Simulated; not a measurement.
# The 2H-MoSe2 bilayer (2H stacking) under a gate, part 2 of 4

Wanted: Fermi level and gate voltage of the 2H-MoSe2 bilayer (2H stacking) as it is charged.

Plane-wave DFT, LDA, built-in PAW (the session's first sound run).

So far. Step 2 (Relaxation): The lattice constant a goes from 3.320 to 3.246 Å.

### 3. Gated layer, added electrons 0, start network

The slab is cut off from its images along the normal. A charged sheet stands for each gate, the layer takes the opposite charge, and a barrier ahead of the sheet keeps electrons from leaking to it. The uncharged case sets the zero; a dense mesh is needed because few carriers fill a small part of the zone.

The cell differs from the one that the last finished run ended in (c 51.362 → 49.872 Å).

input.yaml reads:

```yaml
crystal:
  lattice:
    - [3.2462035272, 0.0, 0.0]
    - [-1.6231017636, 2.8112947204, 0.0]
    - [0.0, 0.0, 49.8720709938]
  atoms:
    - { symbol: Se, position: [0.3333333333, 0.6666666667, 0.4030311876] }
    - { symbol: Mo, position: [0.0, 0.0, 0.4362094431] }
    - { symbol: Se, position: [0.3333333333, 0.6666666667, 0.4694693801] }
    - { symbol: Se, position: [0.0, 0.0, 0.5305306199] }
    - { symbol: Mo, position: [0.3333333333, 0.6666666667, 0.5637905569] }
    - { symbol: Se, position: [0.0, 0.0, 0.5969688124] }
  periodic: [true, true, false]
  symmetry: { detect: true }
kpoints:
  mp_grid: { grid: [48, 48, 1] }
  band_path:
    path: [[0, 0, 0], [0.5, 0, 0], [0.33333333, 0.33333333, 0], [0, 0, 0]]
    npoints: 16
hamiltonian:
  xc: lda
scf:
  occupations: { method: fermi_dirac, width: 0.02585 }
  convergence: { dr2_threshold: 1.0e-10 }
output:
  forces: true
  eigenvalues: true
  dos: { projected: true, e_range: [-3, 3], de: 0.01 }
  write_potential: true
  write_density: true
  volumetric_format: npy
  elf: true
external_charges:
  - { charge: 0, barrier: 10, axis: 3, height: 34.272, sigma: 0.25 }
```

Command:

```
$ dft run input.yaml --threads 4 --pin off --max-ram 12288MiB --backend cpu --events-out ev --progress --plain --runs-dir out
```

Numbers of over 12 decimals in the logs are rounded to 6 here.

Output:

```text
[...]
Crystal: 6 atoms, lattice volume = 455.134 Å³
Basis set: ecut = 420 eV, 9083 PW (Γ)
Bands: 56, of which v1, the nominal top of the filled ones, is band 46 counted from 1 (45 counted from 0)
Symmetry: 6 space group operations
k-points: 217 of 2304 (time reversal used)
[...]
SCF iter   1: F=—  HF=-31223.016532 eV  |F-HF|=—  |Δ(HF+E_count)|=         —  Δρ=4.08e-3  dr2=1.87e-1  ethr=1.77e-3  ⟨swp⟩=17.3  Hψ=82155  notcnv=0  defer=114
[...]
SCF iter  15: F=-31222.999479 eV  HF=-31222.999479 eV  |F-HF|=3.64e-12  |Δ(HF+E_count)|=  4.00e-10  Δρ=2.81e-8  dr2=2.10e-11  ethr=1.00e-12  ⟨swp⟩=25.2  Hψ=103253  notcnv=0
SCF 1 converged in 15 iterations: F = -31222.999479 eV  dr2 = 2.10e-11
[...]
NSCF: frozen V_eff on 49 k-points
[...]
SCF converged after 15 iterations
Free energy (F): -31222.999479 eV
[...]
Internal energy: -31222.999479 eV  (E = F + TS)
E sigma→0 (E₀):  -31222.999479 eV
Fermi energy:    -4.763761 eV
[...]
--- Forces (eV/Å), atoms and charges each counted from 1 ---
  atom   1  Se     0.00000000    -0.00000000     0.00093116
  atom   2  Mo    -0.00000000     0.00000000    -0.00053603
  atom   3  Se    -0.00000000    -0.00000000    -0.00021018
  atom   4  Se     0.00000000     0.00000000     0.00023191
  atom   5  Mo    -0.00000000     0.00000000     0.00033694
  atom   6  Se     0.00000000     0.00000000    -0.00111974
  external charge   1     0.00000000     0.00000000     0.00036337
  max |Σ_I F_I| component, the external charges' with the atoms': 2.58e-6 eV/Å
--- Band table (eV; the first three rows and the last of 217) ---
  k-point 0: bands = [... 42 lower, -6.6648, -6.6648, -6.1067, -5.2975, -2.5529, -2.5529, -2.4991, -2.4991, ... 6 higher]
  k-point 1: bands = [... 42 lower, -6.6623, -6.6392, -6.1050, -5.3030, -2.5732, -2.5454, -2.5222, -2.4879, ... 6 higher]
  k-point 2: bands = [... 42 lower, -6.6562, -6.5489, -6.1006, -5.3205, -2.6298, -2.5876, -2.5252, -2.4554, ... 6 higher]
  k-point 216: bands = [... 42 lower, -7.6954, -7.6954, -5.6450, -5.5149, -3.9333, -3.9333, -3.3193, -2.7019, ... 6 higher]
```

Elapsed: 5.2 min, on 4 threads of Arm Neoverse V1, shared host; peak memory 3.4 GiB.

In the SCF lines HF is the Harris–Foulkes energy and dr2 the Hartree energy of the density residual, in eV; the loop may stop once dr2 is under the threshold and the program's other checks hold. Hψ counts applications of the Hamiltonian.

Numbers from this step:

```
gap on the k-mesh                                                                   : 1.096 eV
gap along the path                                                                  : 1.096 eV
smallest direct gap along the path                                                  : 1.582 eV
gap, the smaller of path and mesh                                                   : 1.096 eV
potential beyond the upper barrier and gate, less the barrier, from the Fermi level : 4.762 eV
```

Running mean over a fixed 2.6 Å (it still follows the layers) of the planar mean; beyond a gate it holds the 10 eV model barrier. Electron's electrostatic potential energy less the Fermi level against z:

```csv
z (Å),electron's electrostatic potential energy less the Fermi level (eV)
4,4.77
6,4.77
8,4.77
10,4.77
12,4.77
14,4.77
16,4.76
18,4.06
20,-4.01
22,-10.5
24,-1.77
26,-2.24
28,-10.5
30,-3.25
32,4.30
34,8.73
36,14.7
38,14.8
40,14.8
42,14.8
44,14.8
46,14.8
```

The density of states has structure finer than the step of the table below, so its rows give means over 0.2 eV, whole bins alone (the curve runs from -3 to 2.56 eV). Peaks (eV: height): -2.88: 12.0, -2.64: 8.53, -1.57: 10.2, -1.33: 13.5, 1.29: 20.2, 1.63: 15.9.

Density of states against energy, zero at the Fermi level of the run, which the smearing sets inside the gap; means over each step:

energy (eV), density of states (states/eV a cell) and a bar:
```
     -2.8        6.6 #################
     -2.6        7.6 ####################
     -2.4        7.0 ##################
     -2.2        5.0 #############
     -2.0        4.7 ############
     -1.8        4.4 ###########
     -1.6        6.8 ##################
     -1.4        6.8 ##################
     -1.2        4.5 ############
     -1.0        2.5 #######
     -0.8        0.9 ##
     -0.6        0.4 #
     -0.4        0.0 
     -0.2        0.0 
      0.0        0.0 
      0.2        0.0 
      0.4        0.0 
      0.6        1.0 ###
      0.8        2.5 ######
      1.0        4.1 ###########
      1.2        7.4 ###################
      1.4        7.1 ##################
      1.6       11.6 ##############################
      1.8        6.6 #################
      2.0        6.3 ################
      2.2        5.3 ##############
      2.4        4.6 ############
```

Projected DOS per atom over height of the atomic layer and energy from the Fermi level. Layers: Se Mo Se Se Mo Se from below.

Values in states/eV, 22 rows by 6 columns, each cell a mean:
```
0.55 1.03 0.54 0.54 1.03 0.55
0.56 1.38 0.75 0.75 1.38 0.56
0.59 1.65 0.71 0.71 1.65 0.59
0.94 3.34 0.75 0.75 3.34 0.94
0.73 2.51 0.52 0.52 2.50 0.73
0.50 2.14 0.36 0.36 2.14 0.50
0.23 1.20 0.31 0.31 1.20 0.23
0.10 0.40 0.16 0.16 0.40 0.10
0.00 0.00 0.00 0.00 0.00 0.00
0.00 0.00 0.00 0.00 0.00 0.00
0.00 0.00 0.00 0.00 0.00 0.00
0.00 0.00 0.00 0.00 0.00 0.00
0.00 0.09 0.08 0.08 0.09 0.00
0.06 0.47 0.13 0.13 0.47 0.06
0.28 1.16 0.36 0.36 1.16 0.28
0.70 1.77 0.64 0.64 1.77 0.70
0.83 1.60 0.60 0.60 1.60 0.83
0.74 0.79 0.77 0.77 0.79 0.74
0.80 0.77 0.78 0.78 0.77 0.80
1.07 1.20 1.03 1.03 1.20 1.07
1.21 1.21 1.17 1.17 1.21 1.21
0.86 1.11 0.94 0.94 1.11 0.86
```
Columns: height of the atomic layer (Å) from 20.1 to 29.8 (not evenly spaced); rows upwards: energy from the Fermi level (eV) from -2.98 to 2.52.

Electronic bands along the path, in eV, zero at the Fermi level of the run, which the smearing sets inside the gap:

```csv
point,band 43,band 44,band 45,band 46,band 47,band 48,band 49,band 50
Γ,-1.90,-1.90,-1.34,-0.53,2.21,2.21,2.26,2.26
halfway,-2.14,-1.97,-1.69,-1.61,0.91,1.31,1.52,1.67
M,-1.57,-1.53,-1.44,-1.29,1.26,1.29,1.57,1.78
halfway,-2.89,-2.61,-1.12,-0.99,1.15,1.23,1.86,2.01
K,-2.93,-2.93,-0.88,-0.75,0.83,0.83,1.44,2.06
halfway,-1.83,-1.75,-1.56,-1.52,0.59,1.07,1.47,1.50
Γ,-1.90,-1.90,-1.34,-0.53,2.21,2.21,2.26,2.26
```

Electrostatic potential energy in the ca plane at fractional y = 0.667, with atoms of Se and Mo within 0.2 Å of it. With pseudopotentials it is smooth inside the atoms' cores, unlike the true potential.

Values in eV, 5 rows by 16 columns, each cell a mean:
```
  0   0   0   0   0   0  -2  -4 -15 -14  -4  -2  -3 -14  -7  -5
  0   0   0   0   0   0  -4 -11 -11 -11 -11  -4  -2  -9  -9 -15
  0   0   0   0   0  -1 -14 -21 -11 -11 -21 -14  -1  -3 -26 -46
  0   0   0   0   0  -1 -15 -17 -12 -12 -17 -15  -1  -3 -31 -49
  0   0   0   0   0   0  -8 -18 -10 -10 -18  -8  -2  -6 -15 -28
```
Columns run along c (16.0 Å, from fractional 0.26 to 0.58 of the cell; values clipped at the 3rd and 97th percentile), rows up along a (3.2 Å). Atoms in or near the plane, at fractional coordinates: Se at (0.40, 0.33), Se at (0.47, 0.33), Mo at (0.56, 0.33).

Valence density in the ca plane at fractional y = 0.667, with atoms of Se and Mo within 0.2 Å of it. It is the smooth field of the valence electrons, not physical close to the nuclei.

Values in e/Å³, 5 rows by 16 columns, each cell a mean:
```
 0  0  0  0  0  0  0  0  0  0  0  0  0  0  0  0
 0  0  0  0  0  0  0  0  0  0  0  0  0  0  0  1
 0  0  0  0  0  0  1  7  0  0  7  1  0  0  2  4
 0  0  0  0  0  0  2 15  1  1 15  2  0  0  2  5
 0  0  0  0  0  0  0  1  0  0  1  0  0  0  1  1
```
Columns run along c (16.0 Å, from fractional 0.26 to 0.58 of the cell), rows up along a (3.2 Å). Atoms in or near the plane, at fractional coordinates: Se at (0.40, 0.33), Se at (0.47, 0.33), Mo at (0.56, 0.33).

ELF in the ca plane at fractional y = 0.667, with atoms of Se and Mo within 0.2 Å of it. It is the smooth field of the valence electrons, not physical close to the nuclei.

Values, 5 rows by 16 columns, each cell a mean:
```
0.00 0.00 0.00 0.00 0.00 0.02 0.14 0.29 0.23 0.23 0.29 0.12 0.37 0.71 0.51 0.30
0.00 0.00 0.00 0.00 0.01 0.15 0.49 0.58 0.29 0.29 0.58 0.39 0.26 0.63 0.41 0.28
0.00 0.00 0.00 0.00 0.06 0.53 0.83 0.58 0.45 0.45 0.58 0.77 0.13 0.26 0.42 0.63
0.00 0.00 0.00 0.00 0.08 0.59 0.84 0.43 0.46 0.46 0.43 0.80 0.14 0.18 0.47 0.62
0.00 0.00 0.00 0.00 0.02 0.30 0.71 0.71 0.37 0.37 0.71 0.60 0.18 0.51 0.37 0.40
```
Columns run along c (16.0 Å, from fractional 0.26 to 0.58 of the cell), rows up along a (3.2 Å). Atoms in or near the plane, at fractional coordinates: Se at (0.40, 0.33), Se at (0.47, 0.33), Mo at (0.56, 0.33).

The gap, the smaller of path and mesh, is 1.096 eV.

### 4. Gated layer, added electrons 1×10¹³ per cm², start atoms

input.yaml, the sections that differ from step 3:

```yaml
total_charge: -0.009126
kpoints:
  mp_grid: { grid: [48, 48, 1] }
output:
  forces: true
  eigenvalues: true
  write_potential: true
  write_density: true
  volumetric_format: npy
external_charges:
  - { charge: 0, barrier: 10, axis: 3, height: 34.272, sigma: 0.25 }
  - { charge: 0.009126, axis: 3, height: 35.772, sigma: 0.5 }
# crystal, hamiltonian, scf: as in step 3
```

Output:

```text
[...]
Crystal: 6 atoms, lattice volume = 455.134 Å³
Basis set: ecut = 420 eV, 9083 PW (Γ)
Bands: 56, of which v1, the nominal top of the filled ones, is band 46 counted from 1 (45 counted from 0)
Symmetry: 6 space group operations
k-points: 217 of 2304 (time reversal used)
[...]
SCF iter   1: F=—  HF=-31225.170319 eV  |F-HF|=—  |Δ(HF+E_count)|=         —  Δρ=3.61e-2  dr2=8.23e0  ethr=3.10e-3  ⟨swp⟩=19.4  Hψ=82125  notcnv=0
[...]
SCF iter  17: F=-31223.034488 eV  HF=-31223.034488 eV  |F-HF|=0.00e0  |Δ(HF+E_count)|=  9.75e-10  Δρ=4.36e-8  dr2=2.09e-11  ethr=1.00e-12  ⟨swp⟩=26.4  Hψ=94211  notcnv=0
SCF 1 converged in 17 iterations: F = -31223.034488 eV  dr2 = 2.09e-11
[...]
SCF converged after 17 iterations
Free energy (F): -31223.034488 eV
[...]
Internal energy: -31223.033681 eV  (E = F + TS)
E sigma→0 (E₀):  -31223.034085 eV
Entropy (-TS):   -0.000807 eV (-0.134 meV/atom)
Fermi energy:    -3.804387 eV
[...]
--- Forces (eV/Å), atoms and charges each counted from 1 ---
  atom   1  Se     0.00000000    -0.00000000    -0.00243743
  atom   2  Mo    -0.00000000     0.00000000     0.00020856
  atom   3  Se    -0.00000000    -0.00000000     0.00378584
  atom   4  Se     0.00000000     0.00000000    -0.01570314
  atom   5  Mo     0.00000000    -0.00000000     0.02056039
  atom   6  Se     0.00000000     0.00000000    -0.00603703
  external charge   1     0.00000000     0.00000000     0.00045091
  external charge   2     0.00000000     0.00000000    -0.00082563
  max |Σ_I F_I| component, the external charges' with the atoms': 2.47e-6 eV/Å
--- Band table (eV; the first three rows and the last of 217) ---
  k-point 0: bands = [... 42 lower, -6.2096, -6.2096, -5.6773, -4.8599, -2.1287, -2.1287, -2.0528, -2.0528, ... 6 higher]
  k-point 1: bands = [... 42 lower, -6.2207, -6.1867, -5.6756, -4.8654, -2.1497, -2.1203, -2.0754, -2.0427, ... 6 higher]
  k-point 2: bands = [... 42 lower, -6.2257, -6.1126, -5.6709, -4.8828, -2.2087, -2.1389, -2.0972, -2.0146, ... 6 higher]
  k-point 216: bands = [... 42 lower, -7.2878, -7.2361, -5.2148, -5.0722, -3.5262, -3.4670, -2.8872, -2.2679, ... 6 higher]
```

Wall time 5.2 min (4 threads); peak memory 3.3 GiB; 21 min of CPU time.

Numbers from this step:

| Item | Value |
| --- | --- |
| energy at zero smearing | -31223.0341 eV |
| potential beyond the upper barrier and gate, less the barrier, from the Fermi level | 3.334 eV |

Against the uncharged case this takes +1.43 V.

### 5. Gated layer, added electrons -1×10¹³ per cm², start atoms

Edit input.yaml of step 4 so:

```diff
@@ -14,3 +14,3 @@
   symmetry: { detect: true }
-total_charge: -0.009126
+total_charge: 0.009126
 kpoints:
@@ -30,2 +30,2 @@
   - { charge: 0, barrier: 10, axis: 3, height: 34.272, sigma: 0.25 }
-  - { charge: 0.009126, axis: 3, height: 35.772, sigma: 0.5 }
+  - { charge: -0.009126, axis: 3, height: 35.772, sigma: 0.5 }
```

Output:

```text
[...]
Crystal: 6 atoms, lattice volume = 455.134 Å³
Basis set: ecut = 420 eV, 9083 PW (Γ)
Bands: 56, of which v1, the nominal top of the filled ones, is band 46 counted from 1 (45 counted from 0)
Symmetry: 6 space group operations
k-points: 217 of 2304 (time reversal used)
[...]
--- Band table (eV; the first three rows and the last of 217) ---
  k-point 0: bands = [... 42 lower, -7.0862, -7.0862, -6.5411, -5.7405, -3.0080, -3.0080, -2.9278, -2.9278, ... 6 higher]
  k-point 1: bands = [... 42 lower, -7.0972, -7.0600, -6.5393, -5.7460, -3.0288, -2.9999, -2.9503, -2.9177, ... 6 higher]
  k-point 2: bands = [... 42 lower, -7.1032, -6.9803, -6.5345, -5.7637, -3.0871, -3.0134, -2.9777, -2.8893, ... 6 higher]
  k-point 216: bands = [... 42 lower, -8.1609, -8.1066, -6.0931, -5.9484, -4.4066, -4.3447, -3.7600, -3.1381, ... 6 higher]
[key lines of the parts left out:]
SCF converged after 19 iterations
Free energy (F): -31222.947488 eV
Fermi energy:    -5.740372 eV
```

Elapsed: 5.9 min, on 4 threads; peak memory 3.4 GiB; 24 min of CPU time.

Against the uncharged case this takes -1.45 V.

### 6. Gated layer, added electrons 3×10¹³ per cm², start atoms

Edit input.yaml of step 5 so:

```diff
@@ -14,3 +14,3 @@
   symmetry: { detect: true }
-total_charge: 0.009126
+total_charge: -0.027378
 kpoints:
@@ -30,2 +30,2 @@
   - { charge: 0, barrier: 10, axis: 3, height: 34.272, sigma: 0.25 }
-  - { charge: -0.009126, axis: 3, height: 35.772, sigma: 0.5 }
+  - { charge: 0.027378, axis: 3, height: 35.772, sigma: 0.5 }
```

Output:

```text
[...]
Crystal: 6 atoms, lattice volume = 455.134 Å³
Basis set: ecut = 420 eV, 9083 PW (Γ)
Bands: 56, of which v1, the nominal top of the filled ones, is band 46 counted from 1 (45 counted from 0)
Symmetry: 6 space group operations
k-points: 217 of 2304 (time reversal used)
[...]
--- Band table (eV; the first three rows and the last of 217) ---
  k-point 0: bands = [... 42 lower, -5.3022, -5.3022, -4.8256, -3.9906, -1.3042, -1.3042, -1.1587, -1.1587, ... 6 higher]
  k-point 1: bands = [... 42 lower, -5.3133, -5.2844, -4.8232, -3.9960, -1.3264, -1.2947, -1.1810, -1.1521, ... 6 higher]
  k-point 2: bands = [... 42 lower, -5.3459, -5.2343, -4.8166, -4.0132, -1.3890, -1.2673, -1.2434, -1.1582, ... 6 higher]
  k-point 216: bands = [... 42 lower, -6.4674, -6.3362, -4.3773, -4.1805, -2.7059, -2.5574, -2.0366, -1.4030, ... 6 higher]
[key lines of the parts left out:]
SCF converged after 16 iterations
Free energy (F): -31223.080671 eV
Fermi energy:    -2.918953 eV
```

Wall time 4.9 min (4 threads); peak memory 3.3 GiB; 20 min of CPU time.

Against the uncharged case this takes +3.23 V.

### 7. Gated layer, added electrons -3×10¹³ per cm², start atoms

Edit input.yaml of step 6 so:

```diff
@@ -14,3 +14,3 @@
   symmetry: { detect: true }
-total_charge: -0.027378
+total_charge: 0.027378
 kpoints:
@@ -30,2 +30,2 @@
   - { charge: 0, barrier: 10, axis: 3, height: 34.272, sigma: 0.25 }
-  - { charge: 0.027378, axis: 3, height: 35.772, sigma: 0.5 }
+  - { charge: -0.027378, axis: 3, height: 35.772, sigma: 0.5 }
```

Output:

```text
[...]
Crystal: 6 atoms, lattice volume = 455.134 Å³
Basis set: ecut = 420 eV, 9083 PW (Γ)
Bands: 56, of which v1, the nominal top of the filled ones, is band 46 counted from 1 (45 counted from 0)
Symmetry: 6 space group operations
k-points: 217 of 2304 (time reversal used)
[...]
--- Band table (eV; the first three rows and the last of 217) ---
  k-point 0: bands = [... 42 lower, -7.9239, -7.9239, -7.4143, -6.6280, -3.9417, -3.9417, -3.7809, -3.7809, ... 6 higher]
  k-point 1: bands = [... 42 lower, -7.9349, -7.9002, -7.4116, -6.6337, -3.9631, -3.9326, -3.8029, -3.7749, ... 6 higher]
  k-point 2: bands = [... 42 lower, -7.9676, -7.8380, -7.4043, -6.6517, -4.0231, -3.9070, -3.8646, -3.7805, ... 6 higher]
  k-point 216: bands = [... 42 lower, -9.0890, -8.9389, -7.0151, -6.8011, -5.3495, -5.1827, -4.6541, -4.0091, ... 6 higher]
[key lines of the parts left out:]
SCF converged after 18 iterations
Free energy (F): -31222.818770 eV
Fermi energy:    -6.680903 eV
```

It took 5.3 min on 4 threads; peak memory 3.4 GiB.

Against the uncharged case this takes -3.33 V.

### 8. Gated layer, added electrons 10×10¹³ per cm²

input.yaml, the sections that differ from step 7:

```yaml
total_charge: -0.09126
kpoints:
  mp_grid: { grid: [48, 48, 1] }
  band_path:
    path: [[0, 0, 0], [0.5, 0, 0], [0.33333333, 0.33333333, 0], [0, 0, 0]]
    npoints: 16
output:
  forces: true
  eigenvalues: true
  dos: { projected: true, e_range: [-3, 3], de: 0.01 }
  write_potential: true
  write_density: true
  volumetric_format: npy
  elf: true
external_charges:
  - { charge: 0, barrier: 10, axis: 3, height: 34.272, sigma: 0.25 }
  - { charge: 0.09126, axis: 3, height: 35.772, sigma: 0.5 }
# crystal, hamiltonian, scf: as in step 7
```

Output:

```text
[...]
Crystal: 6 atoms, lattice volume = 455.134 Å³
Basis set: ecut = 420 eV, 9083 PW (Γ)
Bands: 56, of which v1, the nominal top of the filled ones, is band 46 counted from 1 (45 counted from 0)
Symmetry: 6 space group operations
k-points: 217 of 2304 (time reversal used)
[...]
--- Band table (eV; the first three rows and the last of 217) ---
  k-point 0: bands = [... 42 lower, -2.3484, -2.3484, -1.9832, -1.0965, 0.9725, 1.4828, 1.4828, 1.7225, ... 6 higher]
  k-point 1: bands = [... 42 lower, -2.3595, -2.3413, -1.9771, -1.1016, 0.9717, 1.4641, 1.4926, 1.7011, ... 6 higher]
  k-point 2: bands = [... 42 lower, -2.3922, -2.3235, -1.9606, -1.1181, 0.9653, 1.4146, 1.5210, 1.6420, ... 6 higher]
  k-point 216: bands = [... 42 lower, -3.6698, -3.3954, -1.5646, -1.2377, 0.0973, 0.3976, 0.7871, 1.4833, ... 6 higher]
[key lines of the parts left out:]
SCF converged after 16 iterations
Free energy (F): -31223.009944 eV
Fermi energy:    -0.059034 eV
```

It took 5.5 min on 4 threads; peak memory 3.3 GiB.

Against the uncharged case this takes +9.05 V.

### 9. Gated layer, added electrons -10×10¹³ per cm²

Edit input.yaml of step 8 so:

```diff
@@ -14,3 +14,3 @@
   symmetry: { detect: true }
-total_charge: -0.09126
+total_charge: 0.09126
 kpoints:
@@ -35,2 +35,2 @@
   - { charge: 0, barrier: 10, axis: 3, height: 34.272, sigma: 0.25 }
-  - { charge: 0.09126, axis: 3, height: 35.772, sigma: 0.5 }
+  - { charge: -0.09126, axis: 3, height: 35.772, sigma: 0.5 }
```

Output:

```text
[...]
Crystal: 6 atoms, lattice volume = 455.134 Å³
Basis set: ecut = 420 eV, 9083 PW (Γ)
Bands: 56, of which v1, the nominal top of the filled ones, is band 46 counted from 1 (45 counted from 0)
Symmetry: 6 space group operations
k-points: 217 of 2304 (time reversal used)
[...]
k-point 0: bands = [... 42 lower, -10.9923, -10.9923, -10.4993, -9.7647, -7.1776, -7.1776, -6.9364, -6.9364, ... 6 higher]
  k-point 1: bands = [... 42 lower, -11.0033, -10.9743, -10.4925, -9.7707, -7.1992, -7.1679, -6.9641, -6.9440, ... 6 higher]
  k-point 2: bands = [... 42 lower, -11.0357, -10.9327, -10.4735, -9.7897, -7.2600, -7.1404, -7.0444, -6.9686, ... 6 higher]
  k-point 216: bands = [... 42 lower, -12.2987, -11.9573, -10.2438, -9.8806, -8.5906, -8.2607, -7.8293, -7.0972, ... 6 higher]
[key lines of the parts left out:]
SCF converged after 15 iterations
Free energy (F): -31222.115548 eV
Fermi energy:    -9.917588 eV
```

Run time: 5.8 min. Hardware: 4 threads; peak memory 3.4 GiB; 23 min of CPU time.

Against the uncharged case this takes -9.81 V.

[end of part 2 of 4]

[Logs are printed without paths, hosts, clocks, repeated set-up lines and the standing remarks that a program may print on its own settings, such as how far it seeks lower states.]

[Hosts, paths, dates, database ids (printed as entryN), source tags and the programs' standing remarks are cut or masked in the printed files.]

[Maps of the electrostatic potential energy from the program leave out the sawtooth potential of an applied field or a dipole correction, so their vacuum need not be flat; planar profiles and work functions include it.]
